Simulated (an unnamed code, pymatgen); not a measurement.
# Powder patterns of Ni3SnAs with pymatgen

Aim: the powder lines of Ni3SnAs, from the structure by a short script. The structure is made up (other elements in a known structure type) and was relaxed with DFT (PBEsol) in that symmetry; it need not be stable.

Library: pymatgen 2026.9.24; kinematic powder X-ray diffraction, neutral independent atoms without anomalous dispersion, Lorentz-polarisation factor of an unpolarised beam without monochromator. For the neutron runs: kinematic powder neutron diffraction, constant wavelength, bound coherent scattering lengths of natural elements, Lorentz factor 1/(sin² θ cos θ), nuclear scattering alone.

## Run 1: Ag Kα (mean) X-rays, λ = 0.560885 Å

File sample.cif:

```cif
data_sample
_cell_length_a 4.33639
_cell_length_b 4.33639
_cell_length_c 4.33639
_cell_angle_alpha 90.0000
_cell_angle_beta 90.0000
_cell_angle_gamma 90.0000
_space_group_name_H-M_alt 'Pm-3m'
_space_group_IT_number 221
loop_
_space_group_symop_operation_xyz
  'x,y,z'
  '-x,-y,-z'
  '-y,x,z'
  'y,-x,-z'
  '-x,-y,z'
  'x,y,-z'
  'y,-x,z'
  '-y,x,-z'
  'x,-y,-z'
  '-x,y,z'
  '-y,-x,-z'
  'y,x,z'
  '-x,y,-z'
  'x,-y,z'
  'y,x,-z'
  '-y,-x,z'
  'z,x,y'
  '-z,-x,-y'
  'z,-y,x'
  '-z,y,-x'
  'z,-x,-y'
  '-z,x,y'
  'z,y,-x'
  '-z,-y,x'
  '-z,x,-y'
  'z,-x,y'
  '-z,-y,-x'
  'z,y,x'
  '-z,-x,y'
  'z,x,-y'
  '-z,y,x'
  'z,-y,-x'
  'y,z,x'
  '-y,-z,-x'
  'x,z,-y'
  '-x,-z,y'
  '-y,z,-x'
  'y,-z,x'
  '-x,z,y'
  'x,-z,-y'
  '-y,-z,x'
  'y,z,-x'
  '-x,-z,-y'
  'x,z,y'
  'y,-z,-x'
  '-y,z,x'
  'x,-z,y'
  '-x,z,-y'
loop_
_atom_site_label
_atom_site_type_symbol
_atom_site_fract_x
_atom_site_fract_y
_atom_site_fract_z
_atom_site_occupancy
  Sn1 Sn 0.000000 0.000000 0.000000 1
  As1 As 0.500000 0.500000 0.500000 1
  Ni1 Ni 0.500000 0.500000 0.000000 1
```

run.py:

```python
from pymatgen.analysis.diffraction.xrd import ATOMIC_SCATTERING_PARAMS, XRDCalculator
from pymatgen.core import Structure

# the library's third Sn coefficient (2.118) makes f(Sn) 14 % too large; refitted to Waasmaier-Kirfel values
ATOMIC_SCATTERING_PARAMS["Sn"][2][0] = 2.78
s = Structure.from_file("sample.cif")
print(s.composition.formula, "|", len(s), "sites | density %.3f g/cm^3" % s.density)
calc = XRDCalculator(wavelength="AgKa", debye_waller_factors={"Sn": 1.14, "As": 1.35, "Ni": 1.22})
pat = calc.get_pattern(s, two_theta_range=(1, 40))
rows = sorted(zip(pat.y, pat.x, pat.d_hkls, pat.hkls), key=lambda r: -r[0])[:25]
print("the strongest lines\n     I   2theta       d  hkl")
for i, tt, d, hkls in rows:
    print("%6.1f %8.3f %7.4f  " % (i, tt, d) + " ".join("(" + " ".join(map(str, h["hkl"])) + ")x%d" % h["multiplicity"] for h in hkls))
```

```console
$ python run.py
```

```text
Ni3 Sn1 As1 | 5 sites | density 7.529 g/cm^3
the strongest lines
     I   2theta       d  hkl
 100.0   14.863  2.1682  (2 0 0)x6
  75.1   12.863  2.5036  (1 1 1)x8
  62.9   21.080  1.5331  (2 2 0)x12
  58.8   10.495  3.0663  (1 1 0)x12
  24.6   24.771  1.3075  (3 1 1)x24
  24.1   18.230  1.7703  (2 1 1)x24
  19.0   25.892  1.2518  (2 2 2)x8
  17.3   33.623  0.9696  (4 2 0)x24
  10.5   36.942  0.8852  (4 2 2)x24
  10.5   28.007  1.1589  (3 2 1)x48
  10.0   23.602  1.3713  (3 1 0)x24
   7.5   29.984  1.0841  (4 0 0)x6
   7.1   32.747  0.9948  (3 3 1)x24
   4.5   31.850  1.0221  (3 3 0)x12 (4 1 1)x24
   3.6   39.272  0.8345  (3 3 3)x8 (5 1 1)x24
   3.6   38.509  0.8504  (5 1 0)x24 (4 3 1)x48
   2.5    7.416  4.3364  (1 0 0)x6
   1.9   35.316  0.9245  (3 3 2)x24
   0.9   16.629  1.9393  (2 1 0)x24
   0.3   22.374  1.4455  (2 2 1)x24 (3 0 0)x6
   0.1   26.968  1.2027  (3 2 0)x24
   0.1   30.930  1.0517  (4 1 0)x24 (3 2 2)x24
   0.0   34.479  0.9463  (4 2 1)x48
   0.0   37.732  0.8673  (5 0 0)x6 (4 3 0)x24
```

Run time: 1.2 s on 4 threads of Arm Neoverse V2, on a shared host, peak memory 0.16 GiB.

24 lines are printed; the strongest is 200 at 14.86° (d = 2.168 Å).

## Run 2: neutrons of λ = 1.622 Å

run.py:

```python
from pymatgen.analysis.diffraction.neutron import NDCalculator
from pymatgen.io.cif import CifParser

s = CifParser("sample.cif", occupancy_tolerance=1.01).parse_structures(primitive=False)[0]
print(s.composition.formula, "|", len(s), "sites | density %.3f g/cm^3" % s.density)
calc = NDCalculator(wavelength=1.622)
pat = calc.get_pattern(s, two_theta_range=(0, 80))
print("two_theta,d_spacing,intensity,reflections")
for tt, d, i, hkls in zip(pat.x, pat.d_hkls, pat.y, pat.hkls):
    if i < 0.5:
        continue
    print(f"{tt:.3f},{d:.4f},{i:.2f}," + " ".join("(" + " ".join(map(str, h["hkl"])) + ")x%d" % h["multiplicity"] for h in hkls))
```

```console
$ python run.py
```

```text
Ni3 Sn1 As1 | 5 sites | density 7.529 g/cm^3
two_theta,d_spacing,intensity,reflections
21.558,4.3364,20.54,(1 0 0)x6
30.673,3.0663,1.16,(1 1 0)x12
37.802,2.5036,77.89,(1 1 1)x8
43.930,2.1682,91.51,(2 0 0)x6
49.441,1.9393,17.77,(2 1 0)x24
54.530,1.7703,0.84,(2 1 1)x24
63.873,1.5331,100.00,(2 2 0)x12
68.259,1.4455,13.54,(2 2 1)x24 (3 0 0)x6
72.515,1.3713,0.55,(3 1 0)x24
76.673,1.3075,76.87,(3 1 1)x24
```

Run time: 1.2 s on 4 threads of Arm Neoverse V2 (shared host), peak memory 0.16 GiB.

10 lines are printed; the strongest is 220 at 63.87° (d = 1.533 Å).

## Run 3: Co Kα (mean) X-rays, λ = 1.79026 Å

POSCAR:

```
sample
1.0
    4.3363857100     0.0000000000     0.0000000000
    0.0000000000     4.3363857100     0.0000000000
    0.0000000000     0.0000000000     4.3363857100
Sn As Ni
1 1 3
Direct
0.00000000 0.00000000 0.00000000
0.50000000 0.50000000 0.50000000
0.50000000 0.50000000 0.00000000
0.50000000 0.00000000 0.50000000
0.00000000 0.50000000 0.50000000
```

File run.py:

```python
from pymatgen.analysis.diffraction.xrd import ATOMIC_SCATTERING_PARAMS, XRDCalculator
from pymatgen.core import Structure

# the library's third Sn coefficient (2.118) makes f(Sn) 14 % too large; refitted to Waasmaier-Kirfel values
ATOMIC_SCATTERING_PARAMS["Sn"][2][0] = 2.78
s = Structure.from_file("POSCAR")
print(s.composition.formula, "|", len(s), "sites | density %.3f g/cm^3" % s.density)
calc = XRDCalculator(wavelength="CoKa", debye_waller_factors={"Sn": 0.59, "As": 0.61, "Ni": 0.56})
pat = calc.get_pattern(s, two_theta_range=(0, 120))
print("two_theta,d_spacing,intensity,reflections")
for tt, d, i, hkls in zip(pat.x, pat.d_hkls, pat.y, pat.hkls):
    if i < 2:
        continue
    print(f"{tt:.3f},{d:.4f},{i:.2f}," + " ".join("(" + " ".join(map(str, h["hkl"])) + ")x%d" % h["multiplicity"] for h in hkls))
```

```console
$ python run.py
```

```text
Ni3 Sn1 As1 | 5 sites | density 7.529 g/cm^3
two_theta,d_spacing,intensity,reflections
23.826,4.3364,2.88,(1 0 0)x6
33.947,3.0663,62.76,(1 1 0)x12
41.898,2.5036,77.18,(1 1 1)x8
48.767,2.1682,100.00,(2 0 0)x6
60.747,1.7703,22.93,(2 1 1)x24
71.444,1.5331,59.47,(2 2 0)x12
81.501,1.3713,9.81,(3 1 0)x24
86.413,1.3075,24.81,(3 1 1)x24
91.298,1.2518,20.77,(2 2 2)x8
101.133,1.1589,13.50,(3 2 1)x48
111.317,1.0841,12.66,(4 0 0)x6
```

Run time: 1.3 s on 4 threads of Arm Neoverse V2, with other jobs on the host, peak memory 0.16 GiB.

11 lines are printed; the strongest is 200 at 48.77° (d = 2.168 Å).

## Run 4

Contents of run.py:

```python
from pymatgen.analysis.diffraction.xrd import ATOMIC_SCATTERING_PARAMS, XRDCalculator
from pymatgen.core import Lattice, Structure

# the library's third Sn coefficient (2.118) makes f(Sn) 14 % too large; refitted to Waasmaier-Kirfel values
ATOMIC_SCATTERING_PARAMS["Sn"][2][0] = 2.78
s = Structure.from_spacegroup(
    "Pm-3m", Lattice.cubic(4.33639),
    ["Sn", "As", "Ni"],
    [[0, 0, 0],
     [0.5, 0.5, 0.5],
     [0.5, 0.5, 0]], tol=1e-3)
print(s.composition.formula, "|", len(s), "sites | density %.3f g/cm^3" % s.density)
calc = XRDCalculator(wavelength=8.048)
pat = calc.get_pattern(s, two_theta_range=(5, 90))
print("2theta      d       I   hkl x multiplicity")
for tt, d, i, hkls in zip(pat.x, pat.d_hkls, pat.y, pat.hkls):
    if i >= 0.1:
        print("%7.3f %7.4f %7.2f  " % (tt, d, i) + " ".join("(" + " ".join(map(str, h["hkl"])) + ")x%d" % h["multiplicity"] for h in hkls))
```

```console
$ python run.py
```

```text
Ni3 Sn1 As1 | 5 sites | density 7.529 g/cm^3
ValueError: not enough values to unpack (expected 3, got 0)
```

Time and hardware: 1.1 s on 4 threads of Arm Neoverse V2, on a shared host, peak memory 0.17 GiB.

What went wrong?

The fault: photon energy in keV typed as the wavelength. 8.048 keV is λ = 12.398/8.048 = 1.5406 Å. At λ = 8.048 Å only planes with d > λ/2 = 4.02 Å can diffract. This output isn't the pattern of the compound under the conditions meant.

**Reading.** The cell of run 1 is cubic, Pm-3m. In the true structure no condition holds for general hkl: the lattice is primitive. The space group sets no further condition on zones or rows. Absences alone leave P23, Pm-3, P432, P-43m and Pm-3m; intensities must choose among them.

[Logs are printed without paths, hosts, clocks, repeated set-up lines and the standing remarks that a program may print on its own settings, such as how far it seeks lower states.]

[A formula made up here can match a known compound.]
